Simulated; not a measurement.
# Simulated STM of Pt(321)

Aim: Tersoff-Hamann images and vacuum spectra of Pt(321).

Program: an electronic-structure code. Level of theory: plane-wave DFT, PBE-D3(BJ), built-in PAW, in the first sound run; inputs show where later runs differ. Results are calculated unless marked as measured.

**1. The structure**

The cell holds 18 atoms: 18 Pt. Its edges and angles: a = 4.801 Å, b = 6.198 Å, c = 25.905 Å, α = 90.0°, β = 90.0°, γ = 105.0°. Vacuum lies along c.

**2. Relaxing the slab**

The structure is relaxed first, because levels and dipoles at a surface follow the positions of the outer atoms.

Input file input.yaml:

```yaml
crystal:
  lattice:
    - [4.8009999, 0.0, 0.0]
    - [-1.6003333, 5.98789891, 0.0]
    - [0.0, 0.0, 25.9051445805]
  atoms:
    - { symbol: Pt, position: [0.28571429, 0.35714286, 0.3281201529] }
    - { symbol: Pt, position: [0.71428571, 0.14285714, 0.3483413114] }
    - { symbol: Pt, position: [0.14285714, 0.92857143, 0.3685624698] }
    - { symbol: Pt, position: [0.57142857, 0.71428571, 0.3887836283] }
    - { symbol: Pt, position: [0.0, 0.5, 0.4090047868] }
    - { symbol: Pt, position: [0.42857143, 0.28571429, 0.4292259453] }
    - { symbol: Pt, position: [0.85714286, 0.07142857, 0.4494471038] }
    - { symbol: Pt, position: [0.28571429, 0.85714286, 0.4696682623] }
    - { symbol: Pt, position: [0.71428571, 0.64285714, 0.4898894208] }
    - { symbol: Pt, position: [0.14285714, 0.42857143, 0.5101105792] }
    - { symbol: Pt, position: [0.57142857, 0.21428571, 0.5303317377] }
    - { symbol: Pt, position: [0.0, 0.0, 0.5505528962] }
    - { symbol: Pt, position: [0.42857143, 0.78571429, 0.5707740547] }
    - { symbol: Pt, position: [0.85714286, 0.57142857, 0.5909952132] }
    - { symbol: Pt, position: [0.28571429, 0.35714286, 0.6112163717] }
    - { symbol: Pt, position: [0.71428571, 0.14285714, 0.6314375302] }
    - { symbol: Pt, position: [0.14285714, 0.92857143, 0.6516586886] }
    - { symbol: Pt, position: [0.57142857, 0.71428571, 0.6718798471] }
kpoints:
  mp_grid: { grid: [6, 5, 1] }
hamiltonian:
  xc: pbe
  dispersion: d3bj
scf:
  occupations: { method: fermi_dirac, width: 0.1 }
  convergence: { dr2_threshold: 1.0e-08 }
efield:
  axis: 3
  dipole_correction: true
  ramp_position: 0.97
  ramp_width: 0.06
relax:
  f_tol: 0.015
  max_steps: 90
  constraints: [{ sites: [0, 1, 2, 3, 4, 5] }]
output:
  write_potential: true
  write_density: true
  volumetric_format: npy
```

Launch:

```bash
$ dft run input.yaml --threads 8 --pin off --max-ram 12288MiB --backend cpu --events-out ev --progress --plain --runs-dir out
```

Numbers of over 12 decimals in the logs are rounded to 6 here.

Log:

```text
Engine: dft, aarch64-unknown-linux-gnu
Pseudopotentials: kind: paw
Pseudopotential: Pt, paw, valence charge 18, recommended cutoff 420 eV (normal), Pt.paw
Functional definition: PBE
  parameter kappa = 0.804
  parameter beta = 0.066725
  exchange = pbe_x(kappa = kappa, mu = beta*pi^2/3)
  correlation = pbe_c(beta = beta)
Crystal: 18 atoms, lattice volume = 744.719 Å³
Basis set: ecut = 420 eV, 14511 PW (Γ), exchange–correlation on 72×90×360 points (8 copies of the dense FFT grid, shifted against one another)
Bands: 195, of which v1, the nominal top of the filled ones, is band 162 counted from 1 (161 counted from 0)
Symmetry: 1 space group operations
k-points: 16 of 30 (time reversal used)
Non-local potential: Pt, projectors of the file, l = 0: 3, l = 1: 2, l = 2: 2, l = 3: 1
PAW form: soft (Blöchl's): semilocal exchange-correlation on the pseudo side does not see the compensation charge
PAW one-centre angular grid: Pt, 590 points (default); XC on 64 Gauss nodes
Initial density: superposition of atomic densities (neutral atoms: chi_scale 0, normalization atom), corrected by the library's trained network
Initial wavefunctions: pseudopotential atomic-orbital guess
Functional: x = pbe(κ = 0.804, μ = 0.219515), c = pbe(β = 0.066725)
SCF iter   1: F=—  HF=-225418.370869 eV  |F-HF|=—  |Δ(HF+E_count)|=         —  Δρ=9.82e-3  dr2=6.09e0  ethr=1.77e-3  p=0.000 e·Å  D=4.71e-11 V/Å  ΔV_dip=-0.00 eV  dr2_dipole=5.99e-8  V_vac-E_F(+/−)=4.95/4.95 eV  ⟨swp⟩=7.5  Hψ=12978  notcnv=0  defer=176
efield: sawtooth ramp at fractional position 0.9700 (set: `efield.ramp_position`, or a place that a band, a saddle search or an elastic batch's reference lends), width 0.0600; the density the first Hamiltonian is built on has a dipole p = 0.000 e·Å; the dipole correction subtracts the counter field D = 4.71e-11 V/Å, which shifts the + side's vacuum level by -0.00 eV against the − side's; the planar-averaged density in the ramp window peaks in size at 6.4e-7 e/Å³
preconditioner: auto → LDOS  [metal: Δε(μ)=0.007 eV  Ē_g=7.163 eV  σ=0.100 eV  W_gap=0.02  n_scr=170 (ndim 8)  ℏωp=18.3 eV  f_vac=0.575  D(μ)=32.37/eV (n_scr^D=268)  β→1.0]
SCF iter   2: F=—  HF=-225418.249881 eV  |F-HF|=—  |Δ(HF+E_count)|=   1.21e-1  Δρ=4.27e-3  dr2=3.80e-1  ethr=1.77e-3  p=-0.000 e·Å  D=-6.71e-6 V/Å  ΔV_dip=0.00 eV  dr2_dipole=7.78e-8  V_vac-E_F(+/−)=5.27/5.27 eV  ⟨swp⟩=1.7  Hψ=3620  notcnv=0  defer=218
SCF iter   3: F=—  HF=-225418.247956 eV  |F-HF|=—  |Δ(HF+E_count)|=   1.92e-3  Δρ=1.98e-3  dr2=1.83e-1  ethr=1.17e-4  p=-0.000 e·Å  D=-1.98e-5 V/Å  ΔV_dip=0.00 eV  dr2_dipole=5.62e-7  V_vac-E_F(+/−)=5.26/5.26 eV  ⟨swp⟩=2.0  Hψ=4427  notcnv=0  defer=223
SCF iter   4: F=—  HF=-225418.233468 eV  |F-HF|=—  |Δ(HF+E_count)|=   1.45e-2  Δρ=6.22e-4  dr2=5.70e-3  ethr=5.64e-5  p=0.000 e·Å  D=1.09e-6 V/Å  ΔV_dip=-0.00 eV  dr2_dipole=1.33e-8  V_vac-E_F(+/−)=5.32/5.32 eV  ⟨swp⟩=2.0  Hψ=4230  notcnv=0  defer=223
SCF iter   5: F=—  HF=-225418.232752 eV  |F-HF|=—  |Δ(HF+E_count)|=   7.16e-4  Δρ=2.46e-4  dr2=1.03e-3  ethr=1.76e-6  p=-0.000 e·Å  D=-4.06e-6 V/Å  ΔV_dip=0.00 eV  dr2_dipole=2.88e-9  V_vac-E_F(+/−)=5.31/5.31 eV  ⟨swp⟩=3.1  Hψ=5402  notcnv=0  defer=223
SCF iter   6: F=—  HF=-225418.232745 eV  |F-HF|=—  |Δ(HF+E_count)|=   7.70e-6  Δρ=1.14e-4  dr2=3.02e-4  ethr=3.19e-7  p=-0.000 e·Å  D=-9.69e-7 V/Å  ΔV_dip=0.00 eV  dr2_dipole=6.53e-10  V_vac-E_F(+/−)=5.31/5.31 eV  ⟨swp⟩=2.6  Hψ=4413  notcnv=0  defer=223
SCF iter   7: F=—  HF=-225418.232723 eV  |F-HF|=—  |Δ(HF+E_count)|=   2.21e-5  Δρ=5.75e-5  dr2=5.17e-5  ethr=9.31e-8  p=-0.000 e·Å  D=-6.14e-7 V/Å  ΔV_dip=0.00 eV  dr2_dipole=3.50e-10  V_vac-E_F(+/−)=5.31/5.31 eV  ⟨swp⟩=2.5  Hψ=4355  notcnv=0  defer=223
SCF iter   8: F=—  HF=-225418.232717 eV  |F-HF|=—  |Δ(HF+E_count)|=   5.58e-6  Δρ=1.59e-5  dr2=4.79e-6  ethr=1.60e-8  p=0.000 e·Å  D=1.13e-7 V/Å  ΔV_dip=-0.00 eV  dr2_dipole=3.16e-12  V_vac-E_F(+/−)=5.31/5.31 eV  ⟨swp⟩=2.0  Hψ=4395  notcnv=0  defer=223
SCF iter   9: F=—  HF=-225418.232841 eV  |F-HF|=—  |Δ(HF+E_count)|=   1.24e-4  Δρ=5.39e-6  dr2=5.39e-7  ethr=1.48e-9  p=-0.000 e·Å  D=-2.11e-8 V/Å  ΔV_dip=0.00 eV  dr2_dipole=1.61e-12  V_vac-E_F(+/−)=5.31/5.31 eV  ⟨swp⟩=2.0  Hψ=4510  notcnv=0  defer=220
SCF iter  10: F=—  HF=-225418.232841 eV  |F-HF|=—  |Δ(HF+E_count)|=   4.56e-7  Δρ=2.83e-6  dr2=1.20e-7  ethr=1.66e-10  p=0.000 e·Å  D=5.23e-8 V/Å  ΔV_dip=-0.00 eV  dr2_dipole=1.66e-12  V_vac-E_F(+/−)=5.31/5.31 eV  ⟨swp⟩=2.0  Hψ=4359  notcnv=0  defer=220
SCF iter  11: F=—  HF=-225418.232841 eV  |F-HF|=—  |Δ(HF+E_count)|=   7.63e-8  Δρ=1.15e-6  dr2=2.27e-8  ethr=3.72e-11  p=-0.000 e·Å  D=-4.59e-10 V/Å  ΔV_dip=0.00 eV  dr2_dipole=5.03e-15  V_vac-E_F(+/−)=5.31/5.31 eV  ⟨swp⟩=2.2  Hψ=4214  notcnv=0  defer=220
SCF iter  12: F=-225418.232841 eV  HF=-225418.232841 eV  |F-HF|=1.29e-8  |Δ(HF+E_count)|=   2.74e-8  Δρ=4.90e-7  dr2=3.97e-9  ethr=3.09e-12  p=0.000 e·Å  D=1.54e-8 V/Å  ΔV_dip=-0.00 eV  dr2_dipole=5.16e-14  V_vac-E_F(+/−)=5.31/5.31 eV  ⟨swp⟩=9.0  Hψ=19615  notcnv=0
SCF 1 converged in 12 iterations: F = -225418.232841 eV  dr2 = 3.97e-9
  greatest PAW one-centre occupation: 1.000 electrons in one spin orbital (limit 2), on the Pt atom at site 10 (counted from 0), in its partial waves of l = 0
relax step   1: F+E_penalty+E_count = -225418.23284142 eV  Δ(F+E_penalty+E_count) = +0.000e0 eV  max|allowed force component| = 1.120e0 eV/Å  Δτ_max = 0.0000 Å  (12 SCF iters, accepted)
Initial density: handed on by an earlier stage of this run
Initial wavefunctions: those handed on with the density
iter 1 solved again at ethr=1.51e-3 eV; its pass at ethr=3.10e-3 eV (dr2=4.88e0 eV) is discarded
SCF iter   1: F=—  HF=-225418.600648 eV  |F-HF|=—  |Δ(HF+E_count)|=         —  Δρ=1.22e-2  dr2=4.02e0  ethr=1.51e-3  p=-0.000 e·Å  D=-9.44e-8 V/Å  ΔV_dip=0.00 eV  dr2_dipole=1.13e0  V_vac-E_F(+/−)=5.29/5.29 eV  ⟨swp⟩=1.0  Hψ=10112  notcnv=0  defer=229
efield: sawtooth ramp at fractional position 0.9700 (set: `efield.ramp_position`, or a place that a band, a saddle search or an elastic batch's reference lends), width 0.0600; the density the first Hamiltonian is built on has a dipole p = -0.000 e·Å; the dipole correction subtracts the counter field D = -9.44e-8 V/Å, which shifts the + side's vacuum level by +0.00 eV against the − side's; the planar-averaged density in the ramp window peaks in size at 1.5e-6 e/Å³
preconditioner: auto → LDOS  [metal: Δε(μ)=0.016 eV  Ē_g=7.274 eV  σ=0.100 eV  W_gap=0.04  n_scr=170 (ndim 8)  ℏωp=18.3 eV  f_vac=0.577  D(μ)=31.93/eV (n_scr^D=264)  β→1.0]
[...]
efield: sawtooth ramp at fractional position 0.9700 (set: `efield.ramp_position`, or a place that a band, a saddle search or an elastic batch's reference lends), width 0.0600; the density the first Hamiltonian is built on has a dipole p = -0.009 e·Å; the dipole correction subtracts the counter field D = -2.23e-3 V/Å, which shifts the + side's vacuum level by +0.06 eV against the − side's; the planar-averaged density in the ramp window peaks in size at 8.5e-7 e/Å³
preconditioner: auto → LDOS  [metal: Δε(μ)=0.006 eV  Ē_g=7.263 eV  σ=0.100 eV  W_gap=0.02  n_scr=170 (ndim 8)  ℏωp=18.3 eV  f_vac=0.575  D(μ)=32.02/eV (n_scr^D=268)  β→1.0]
SCF iter   2: F=—  HF=-225418.503674 eV  |F-HF|=—  |Δ(HF+E_count)|=   1.01e-4  Δρ=1.06e-4  dr2=9.75e-5  ethr=1.59e-7  p=-0.009 e·Å  D=-2.30e-3 V/Å  ΔV_dip=0.06 eV  dr2_dipole=1.06e-6  V_vac-E_F(+/−)=5.37/5.31 eV  ⟨swp⟩=3.3  Hψ=8015  notcnv=0  defer=229
SCF iter   3: F=—  HF=-225418.503663 eV  |F-HF|=—  |Δ(HF+E_count)|=   1.09e-5  Δρ=3.55e-5  dr2=1.71e-5  ethr=3.01e-8  p=-0.009 e·Å  D=-2.28e-3 V/Å  ΔV_dip=0.06 eV  dr2_dipole=7.20e-7  V_vac-E_F(+/−)=5.37/5.31 eV  ⟨swp⟩=2.0  Hψ=4968  notcnv=0  defer=229
SCF iter   4: F=—  HF=-225418.503762 eV  |F-HF|=—  |Δ(HF+E_count)|=   9.89e-5  Δρ=1.17e-5  dr2=1.89e-6  ethr=5.29e-9  p=-0.009 e·Å  D=-2.29e-3 V/Å  ΔV_dip=0.06 eV  dr2_dipole=9.82e-9  V_vac-E_F(+/−)=5.37/5.31 eV  ⟨swp⟩=2.0  Hψ=4545  notcnv=0  defer=229
SCF iter   5: F=—  HF=-225418.503762 eV  |F-HF|=—  |Δ(HF+E_count)|=   1.54e-7  Δρ=5.68e-6  dr2=8.99e-7  ethr=5.84e-10  p=-0.009 e·Å  D=-2.29e-3 V/Å  ΔV_dip=0.06 eV  dr2_dipole=6.38e-9  V_vac-E_F(+/−)=5.37/5.31 eV  ⟨swp⟩=3.1  Hψ=5500  notcnv=0  defer=229
SCF iter   6: F=—  HF=-225418.503763 eV  |F-HF|=—  |Δ(HF+E_count)|=   1.33e-7  Δρ=2.54e-6  dr2=7.49e-8  ethr=2.77e-10  p=-0.009 e·Å  D=-2.29e-3 V/Å  ΔV_dip=0.06 eV  dr2_dipole=1.51e-10  V_vac-E_F(+/−)=5.37/5.31 eV  ⟨swp⟩=2.0  Hψ=3946  notcnv=0  defer=229
SCF iter   7: F=—  HF=-225418.503763 eV  |F-HF|=—  |Δ(HF+E_count)|=   5.45e-8  Δρ=9.50e-7  dr2=1.05e-8  ethr=2.31e-11  p=-0.009 e·Å  D=-2.30e-3 V/Å  ΔV_dip=0.06 eV  dr2_dipole=5.36e-10  V_vac-E_F(+/−)=5.37/5.31 eV  ⟨swp⟩=2.0  Hψ=4379  notcnv=0  defer=229
SCF iter   8: F=-225418.503763 eV  HF=-225418.503763 eV  |F-HF|=3.99e-9  |Δ(HF+E_count)|=   1.67e-8  Δρ=3.13e-7  dr2=1.88e-9  ethr=3.09e-12  p=-0.009 e·Å  D=-2.30e-3 V/Å  ΔV_dip=0.06 eV  dr2_dipole=1.06e-10  V_vac-E_F(+/−)=5.37/5.31 eV  ⟨swp⟩=9.0  Hψ=19675  notcnv=0
SCF 5 converged in 8 iterations: F = -225418.503763 eV  dr2 = 1.88e-9
relax step   5: F+E_penalty+E_count = -225418.50376267 eV  Δ(F+E_penalty+E_count) = -1.348e-4 eV  max|allowed force component| = 4.980e-3 eV/Å  Δτ_max = 0.0067 Å  (8 SCF iters, accepted)
NSCF: frozen V_eff on 16 k-points
the band table was solved once a step of the walk had ended and its energy, with any forces and stress, was formed, with the checks that follow a solve (14712 applications of the Hamiltonian). They found nothing against the state; the energy, forces and stress were not computed again (output.eigenvalues in the input reference)
WARN: The output density's exchange-correlation potential varies sharply where the density is thin. Do not read a vacuum level from v_tot or v_xc, or from such a field of the output density. On a cell that repeats whose density bears no net charge and no dipole along the vacuum's axis use v_es (v_loc + v_h of the components); under efield.dipole_correction with no amplitude use v_es + v_field, which holds any externa [...]
SCF converged after 8 iterations
Free energy (F): -225418.503763 eV
Harris-Foulkes:  -225418.503763 eV  (|F-HF|=3.99e-9)
Internal energy: -225417.476010 eV  (E = F + TS)
E sigma→0 (E₀):  -225417.989886 eV
Entropy (-TS):   -1.027752 eV (-57.097 meV/atom)
Fermi energy:    5.081203 eV
Dipole field:    D = -0.002303 V/Å  (p = -0.009479 e·Å, saw-weighted, corrected)
Work function:   Φ+ = 5.3672 eV   Φ− = 5.3075 eV
Levels:          The Fermi level and band energies are counted from a zero that moves with the ramp; work functions are not
--- Per-component energies (eV) ---
  E_band       = -8131.629682
  E_kinetic    = 11467.275361
  E_local      = -598023.541381  (includes V_loc(G=0)·N_el)
  E_nonlocal   = 3603.060026
  E_hartree    = 292727.170657
  E_xc         = -4701.673732
  E_vxc        = -5436.344810  (∫ρ·V_xc dr)
  E_paw        = -170173.970950  (= ΣΔE_a)
  E_vpaw       = -5196.448147  (= ΣTr[D̂ρ^β])
  E_aug_tail   = 0.003573  (compensation charges beyond the density's cutoff)
  E_efield     = 0.000011  (sawtooth field / dipole correction)
  E_vefield    = 0.021045  (∫n·V_field dr)
  E_ewald      = 239694.557007
  E_disp       = -10.356582  (pairwise vdW)
  E_smearing   = -1.027752  (= −TS)
  E_closure    = 0.000000  (closes the sum)
  Σ components = -225418.503763   (vs F -225418.503763, Δ=0.00e0)
--- Forces (eV/Å), atoms counted from 1 ---
  atom   1  Pt     0.09811803    -0.42974831     1.13788845
  atom   2  Pt    -0.02022199    -0.03455261     0.20290440
  atom   3  Pt     0.00314477     0.00929112    -0.17052830
  atom   4  Pt     0.02571871    -0.06630918    -0.73496843
  atom   5  Pt    -0.07750258     0.35020389    -0.67496722
  atom   6  Pt    -0.03104656     0.16814950     0.23844385
  atom   7  Pt    -0.00046591     0.00059189    -0.00043682
  atom   8  Pt    -0.00017958    -0.00004602     0.00120244
  atom   9  Pt    -0.00028414     0.00070093     0.00013333
  atom  10  Pt    -0.00164839     0.00028699     0.00001221
  atom  11  Pt     0.00091895    -0.00219310    -0.00103104
  atom  12  Pt    -0.00005094    -0.00005327     0.00023899
  atom  13  Pt     0.00028011     0.00177943     0.00497996
  atom  14  Pt    -0.00080588     0.00090524     0.00016339
  atom  15  Pt     0.00142299    -0.00049428     0.00103712
  atom  16  Pt     0.00110123    -0.00272577     0.00101194
  atom  17  Pt    -0.00061756     0.00295239    -0.00213806
  atom  18  Pt     0.00211891     0.00126259    -0.00395144
  max |Σ_I F_I| component: 5.25e-6 eV/Å
--- Band table (eV; the first three rows and the last of 16) ---
  k-point 0: bands = [... 158 lower, 4.8146, 4.9195, 4.9704, 4.9843, 5.0733, 5.2477, 5.3128, 5.5328, ... 29 higher]
  k-point 1: bands = [... 158 lower, 4.8860, 4.9363, 4.9758, 5.0353, 5.0615, 5.1628, 5.2086, 5.2313, ... 29 higher]
  k-point 2: bands = [... 158 lower, 4.9086, 4.9586, 5.0027, 5.0430, 5.1064, 5.1500, 5.1919, 5.2410, ... 29 higher]
  k-point 15: bands = [... 158 lower, 4.9363, 5.0008, 5.0310, 5.1164, 5.1637, 5.2745, 5.2861, 5.3690, ... 29 higher]
--- Relaxed structure (5 steps of the walk, 5 accepted, 0 SCFs on fresh bases) ---
  F+E_penalty+E_count = -225418.50376267 eV   max|allowed force component| = 4.980e-3 eV/Å
  atoms:
    - { symbol: Pt, position: [0.285714, 0.357143, 0.328120] }
    - { symbol: Pt, position: [0.714286, 0.142857, 0.348341] }
    - { symbol: Pt, position: [0.142857, 0.928571, 0.368562] }
    - { symbol: Pt, position: [0.57142857, 0.714286, 0.388784] }
    - { symbol: Pt, position: [0.0, 0.500000, 0.409005] }
    - { symbol: Pt, position: [0.42857143, 0.285714, 0.429226] }
    - { symbol: Pt, position: [0.855796, 0.069127, 0.450952] }
    - { symbol: Pt, position: [0.286722, 0.853114, 0.471252] }
    - { symbol: Pt, position: [0.718808, 0.635856, 0.490782] }
    - { symbol: Pt, position: [0.142002, 0.421579, 0.512285] }
    - { symbol: Pt, position: [0.568969, 0.213158, 0.532016] }
    - { symbol: Pt, position: [0.000257647, -0.00353925, 0.551704] }
    - { symbol: Pt, position: [0.431973, 0.776264, 0.569831] }
    - { symbol: Pt, position: [0.870318, 0.561214, 0.596017] }
    - { symbol: Pt, position: [0.293044, 0.358453, 0.619124] }
    - { symbol: Pt, position: [0.720989, 0.146966, 0.634442] }
    - { symbol: Pt, position: [0.152846, 0.932564, 0.651658] }
    - { symbol: Pt, position: [0.582012, 0.730386, 0.667472] }
```

The job ended after 4.5 min (8 threads of Arm Neoverse V2, shared host; peak memory 5.6 GiB; 34 min of CPU time).

Relaxation path:

| step | energy less that of the first step (eV) | largest force component (eV/Å) |
| --- | --- | --- |
| 1 | 0.0000 | 1.1196 |
| 2 | -0.2270 | 0.7085 |
| 3 | -0.2683 | 0.0743 |
| 4 | -0.2708 | 0.0164 |
| 5 | -0.2709 | 0.0050 |

The atoms that moved most (Å):

| atom | dx | dy | dz | length |
| --- | --- | --- | --- | --- |
| Pt15 | 0.033 | 0.008 | 0.205 | 0.208 |
| Pt14 | 0.080 | -0.061 | 0.130 | 0.164 |
| Pt18 | 0.025 | 0.096 | -0.114 | 0.152 |
| Pt16 | 0.026 | 0.025 | 0.078 | 0.086 |
| Pt10 | 0.007 | -0.042 | 0.056 | 0.071 |
| Pt13 | 0.031 | -0.057 | -0.024 | 0.069 |
| Pt9 | 0.033 | -0.042 | 0.023 | 0.058 |
| Pt8 | 0.011 | -0.024 | 0.041 | 0.049 |

This step gave:

| Property | Result |
| --- | --- |
| energy at zero smearing | -225417.9899 eV |
| work function, upper face | 5.367 eV |
| work function, lower face | 5.308 eV |
| dipole along the normal | -0.009479 e·Å |
| step between the vacuum levels | 0.05967 eV |

The relaxation took 5 steps and lowered the energy by 0.27 eV; the largest force on the free atoms ends at 0.0050 eV/Å.

The work function of the upper face is 5.37 eV.

(Continued in part 2 of 3.)

[Logs are printed without paths, hosts, clocks, repeated set-up lines and the standing remarks that a program may print on its own settings, such as how far it seeks lower states.]

[Hosts, paths, dates, database ids (printed as entryN), source tags and the programs' standing remarks are cut or masked in the printed files.]
